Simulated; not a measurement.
# TaSe2 (1T sheet): Hubbard U and Hund's J by constrained RPA, part 2 of 2

Aim: U, U′ and J for the Ta t2g shell of TaSe2 (1T sheet).

Non-magnetic PBE, then constrained RPA, plane waves, PAW.

So far. Step 3 (Constrained RPA: Ta t2g, bands v1 to c2, 6×6×1 mesh …): On the Ta t2g shell, screening brings the on-site interaction from 8.8 eV down to U = 1.57 eV.

## (4) Constrained RPA: Ta t2g + anion p, bands v7 to c2, 6×6×1 mesh, medium accuracy

Level of this step: constrained RPA on PBE, plane waves, PAW.

The input, input.yaml:

```yaml
crystal:
  lattice:
    - [0.0, 2.49597333, 2.49597333]
    - [2.49597333, -2.49597333, 0.0]
    - [17.28985399, 17.28985399, -17.28985399]
  atoms:
    - { symbol: Ta, position: [0.0, 0.0, 0.3184544851] }
    - { symbol: Se, position: [0.3333333333, 0.6666666667, 0.3729018193] }
    - { symbol: Se, position: [0.6666666667, 0.3333333333, 0.2640071508] }
  periodic: [true, true, false]
kpoints:
  mp_grid: { grid: [9, 9, 1] }
hamiltonian:
  xc: pbe
scf:
  occupations: { method: gaussian, width: 0.08 }
  n_extra_bands: 19
  max_iter: 150
  lower_state_search: "off"
output:
  crpa:
    kmesh: [6, 6, 1]
    target_bands: [v7, c2]
    projections:
      - { species: Ta, l: d, shell: 5, orbitals: [dxz, dyz, dxy] }
      - { species: Se, l: p, shell: 4 }
  local_orbitals:
    kmesh: [12, 12, 1]
    orbitals:
      - { species: Ta, l: d, shell: 5, orbitals: [dxz, dyz, dxy] }
      - { species: Se, l: p, shell: 4 }
    window: { bands: [v7, c2] }
    seedname: lo
```

Started as:

```sh
dft run input.yaml --threads 8 --pin off --max-ram 14745MiB --backend cpu --events-out ev --progress --plain --runs-dir out
```

Numbers of over 12 decimals in the logs are rounded to 6 here.

The program printed:

```text
[...]
Crystal: 3 atoms, lattice volume = 323.141 Å³
Basis set: ecut = 420 eV, 6299 PW (Γ)
Bands: 42, of which v1, the nominal top of the filled ones, is band 23 counted from 1 (22 counted from 0)
Symmetry: 12 space group operations
[...]
k-points: 12 of 81
[...]
SCF iter   1: F=—  HF=-20872.775379 eV  |F-HF|=—  |Δ(HF+E_count)|=         —  Δρ=8.98e-4  dr2=3.43e-3  ethr=1.77e-3  ⟨swp⟩=10.6  Hψ=3240  notcnv=0  defer=93
[...]
SCF iter   7: F=-20872.771658 eV  HF=-20872.771658 eV  |F-HF|=6.86e-9  |Δ(HF+E_count)|=   3.58e-8  Δρ=1.14e-6  dr2=1.09e-8  ethr=2.22e-10  ⟨swp⟩=20.1  Hψ=3970  notcnv=0
SCF 1 converged in 7 iterations: F = -20872.771658 eV  dr2 = 1.09e-8
[...]
cRPA screening: q 1/36
cRPA screening: q 2/36
cRPA screening: q 6/36 (q-point 3)
cRPA screening: q 10/36 (q-point 4)
cRPA screening: q 12/36 (q-point 8)
cRPA screening: q 14/36 (q-point 9)
cRPA screening: q 18/36 (q-point 10)
cRPA screening: q 22/36 (q-point 11)
cRPA screening: q 26/36 (q-point 12)
cRPA screening: q 28/36 (q-point 15)
cRPA screening: q 30/36 (q-point 16)
cRPA screening: q 34/36 (q-point 17)
cRPA screening: q 36/36 (q-point 22)
SCF converged after 7 iterations
Free energy (F): -20872.771658 eV
[...]
Internal energy: -20872.763798 eV  (E = F + TS)
E sigma→0 (E₀):  -20872.767728 eV
Entropy (-TS):   -0.007860 eV (-2.620 meV/atom)
Fermi energy:    -4.732985 eV
[...]
--- Band table (eV; the first three rows and the last of 12) ---
  k-point 0: bands = [... 19 lower, -7.0296, -4.9254, -4.9254, -4.5952, -4.5952, -4.4582, -0.9357, -0.7844, ... 15 higher]
  k-point 1: bands = [... 19 lower, -6.6475, -6.2969, -5.6399, -4.6497, -3.8781, -3.8535, -1.4852, -0.8658, ... 15 higher]
  k-point 2: bands = [... 19 lower, -7.7659, -6.5055, -6.2167, -5.0593, -3.3519, -3.2893, -1.7498, -0.8586, ... 15 higher]
  k-point 11: bands = [... 19 lower, -7.9939, -7.9939, -7.9542, -3.5316, -3.2320, -3.2320, -0.8117, -0.8117, ... 15 higher]
  the weakly bound empty levels are not read free of the cell's end (no_gap_told)
[...]
χ-basis size per q: N_G = 1150..1178
[...]
Each shell's averages of U are screened by what lies outside the whole window alone: parameters of one model of all the shells.
    Site 0, 5D, 3 of 5 d orbitals (Wannier functions 1, 2, 3; wannier90's mr 2, 3, 5):
      screened: U = 4.3499 eV, U' = 3.6178 eV, J = 0.3433 eV
      screened, to within: U = 1.1e-2 eV, U' = 1.1e-2 eV, J = 6.4e-4 eV
      bare: V = 11.5002 eV, V' = 10.5171 eV, J = 0.4605 eV
    Site 1, 4P, 3 of 3 p orbitals (Wannier functions 4, 5, 6; wannier90's mr 1, 2, 3):
      screened: U = 4.5984 eV, U' = 3.6937 eV, J = 0.3332 eV
      screened, to within: U = 1.2e-2 eV, U' = 1.2e-2 eV, J = 1.1e-3 eV
      bare: V = 10.7114 eV, V' = 9.2141 eV, J = 0.5317 eV
    Site 2, 4P, 3 of 3 p orbitals (Wannier functions 7, 8, 9; wannier90's mr 1, 2, 3):
      screened: U = 4.5984 eV, U' = 3.6937 eV, J = 0.3332 eV
      screened, to within: U = 1.2e-2 eV, U' = 1.2e-2 eV, J = 1.1e-3 eV
      bare: V = 10.7114 eV, V' = 9.2141 eV, J = 0.5317 eV
[...]
```

Wall time 5.1 min (8 threads of Arm Neoverse V2, shared host); peak memory 3 GiB; 38 min of CPU time.

This step gave:

- U: 4.350 eV
- U prime (inter-orbital): 3.618 eV
- J: 0.3433 eV
- bare V: 11.50 eV
- bare J: 0.4605 eV
- stated bound on U: 0.01086 eV
- U over bare V: 0.3782
- electrons in the window: 13.00
- head of the constrained inverse dielectric matrix: 0.6912
- least eigenvalue of the projection's overlap: 0.4343
- target functions: 9
- bands in the sums: 50
- r.m.s. miss of the model bands: 0.001763 eV
- width of the target bands: 8.741 eV
- weight of the projected orbitals in the window: 0.9407

On the Ta t2g shell, screening brings the on-site interaction from 11.5 eV down to U = 4.35 eV.

Kanamori averages over each shell's functions. Crpa shells, by row:

```csv
site,element,shell,orbitals,U (eV),U' (eV),J (eV),bare V (eV),bare V' (eV),bare J (eV),bound on U (eV)
1,Ta,5D,3,4.35,3.618,0.3433,11.5,10.52,0.4605,0.01086
2,Se,4P,3,4.598,3.694,0.3332,10.71,9.214,0.5317,0.01169
3,Se,4P,3,4.598,3.694,0.3332,10.71,9.214,0.5317,0.01169
```

Projected local orbitals of the target window. The electronic bands at the labelled points (eV, zero at the Fermi level; # counts the bands kept):

```csv
point,#3,#4,#5,#6,#7,#8,#9
Γ,-3.19,-2.30,-0.19,-0.19,0.14,0.14,0.27
halfway,-3.68,-3.04,-1.85,-1.56,-0.45,1.50,1.54
M,-3.88,-3.31,-2.56,-1.56,-0.97,2.02,2.50
halfway,-3.75,-3.47,-3.17,-2.65,0.19,1.91,2.11
K,-4.76,-3.26,-3.26,-3.22,1.20,1.50,1.50
halfway,-4.00,-2.93,-2.75,-1.77,0.29,0.86,2.04
Γ,-3.19,-2.30,-0.19,-0.19,0.14,0.14,0.27
```

The same for Kohn-Sham, solved directly:

```csv
point,#3,#4,#5,#6,#7,#8,#9
Γ,-3.19,-2.30,-0.19,-0.19,0.14,0.14,0.27
M,-3.88,-3.31,-2.56,-1.56,-0.97,2.02,2.50
K,-4.76,-3.26,-3.26,-3.22,1.20,1.50,1.50
Γ,-3.19,-2.30,-0.19,-0.19,0.14,0.14,0.27
```

The first set of electronic bands as a text plot (rows in eV):

```
    2.3 |               ***********          *******
    2.0 |             ****************     **       **
    1.6 |         ****                *****           ***
    1.2 |     ****                      *******          **
    0.9 |   **                        **     ****************
    0.5 | **                        **            **         ***
    0.1 |*******                   *                *************
   -0.2 |*      **              ***                             *
   -0.6 | **      ****         *                             ***
   -1.0 |   **        *********                            **
   -1.3 |   ******                                       **
   -1.7 |     *****************                     *****  **
   -2.1 | ******    **         *                  **     *******
   -2.4 |*            *************            ***    *****     *
   -2.8 |                         ****       **     *****
   -3.1 |**********************    *  *******     **     ********
   -3.5 | ****    **           *********   *******    ***    ***
   -3.9 |     **      ***************        *********     **
   -4.2 |       **  **               ***              *****
   -4.6 |         ************************************
   -5.0 |         ****                   **       *******
   -5.3 |     ****    **              ***  *******       **
   -5.7 |*****          **          **                     ******
   -6.1 |                 **********
         Γ                   M           K                      Γ
```

Onsite levels, by row:

```csv
orbital,level less Fermi level (eV)
Ta1 dxz,-0.0723
Ta1 dyz,-0.0723
Ta1 dxy,-0.0723
Se2 pz,-2.969
Se2 px,-2.969
Se2 py,-2.969
Se3 pz,-2.969
Se3 px,-2.969
Se3 py,-2.969
```

Largest distinct elements between sites. Hoppings, by row:

```csv
from,to,cell,distance (Å),t (eV)
Se3 px,Ta1 dxz,0 0 0,2.61,-1.029
Se2 py,Se3 py,-1 1 0,5.22,0.8256
Ta1 dxy,Ta1 dxy,0 -1 0,3.53,-0.7222
Se3 py,Se3 py,-1 0 0,3.53,0.2677
Se3 pz,Se3 py,-1 0 0,3.53,0.2669
Se2 py,Se3 py,-1 0 0,3.845,0.232
Se2 pz,Se2 py,-1 0 0,3.53,0.2173
Ta1 dyz,Ta1 dyz,0 1 0,3.53,0.1895
Se2 px,Se3 px,1 1 0,5.22,-0.1109
Ta1 dxy,Ta1 dxy,0 2 0,7.06,0.1039
Ta1 dxz,Se2 py,-1 -2 0,4.39,0.0933
Se3 pz,Se3 pz,0 -1 0,3.53,-0.0835
```

## (5) The windows together

Times are wall times on 8 threads of Arm Neoverse V2, shared host, good to a factor of about two.

```csv
target,bands,functions,width (eV),bare V (eV),U (eV),U′ (eV),J (eV),U/V,time
Ta t2g,v1–c2,3,3.46,8.77,1.57,1.12,0.21,0.18,89 s
Ta t2g + anion p,v7–c2,9,8.74,11.50,4.35,3.62,0.34,0.38,5.1 min
```

## (6) Outcome

* Ta t2g: U 1.57 eV, U′ 1.12 eV, J 0.21 eV, bare V 8.8 eV
* Ta t2g + anion p: U 4.35 eV, U′ 3.62 eV, J 0.34 eV, bare V 11.5 eV
* method: constrained RPA on non-magnetic PBE, 6×6×1 mesh, static; search for lower states off

**Reading.** For Ta t2g, screening cuts the on-site interaction from 8.77 eV to 1.57 eV. U − 2J differs from U′ by +0.04 eV, so the Kanamori relation holds well. U is 0.45 times the width of the target bands. With the window Ta t2g + anion p U becomes 4.35 eV and the bare V 11.50 eV, so U/V goes from 0.18 to 0.38. The parent state is non-magnetic and the interaction static (zero frequency); U depends on the window and the orbitals, so it belongs to this model alone. The bands cross the Fermi level under this constraint, which need not be the crystal's state: magnetic order, correlation or a lattice distortion may open a gap. Spin-orbit coupling, which is strong for atoms this heavy, is left out. A window that holds the anion p bands defines a model with explicit ligands; its U belongs to that model and is not the U of DFT+U.

[Paths, hosts, dates, memory and timing lines, banners, echoed tables and standing remarks are left out of the program output.]

[Logs are printed without paths, hosts, clocks, repeated set-up lines and the standing remarks that a program may print on its own settings, such as how far it seeks lower states.]

[Runs of the session that timed out or met a known fault of the program may be left out.]

[Hosts, paths, dates, database ids (printed as entryN), source tags and the programs' standing remarks are cut or masked in the printed files.]
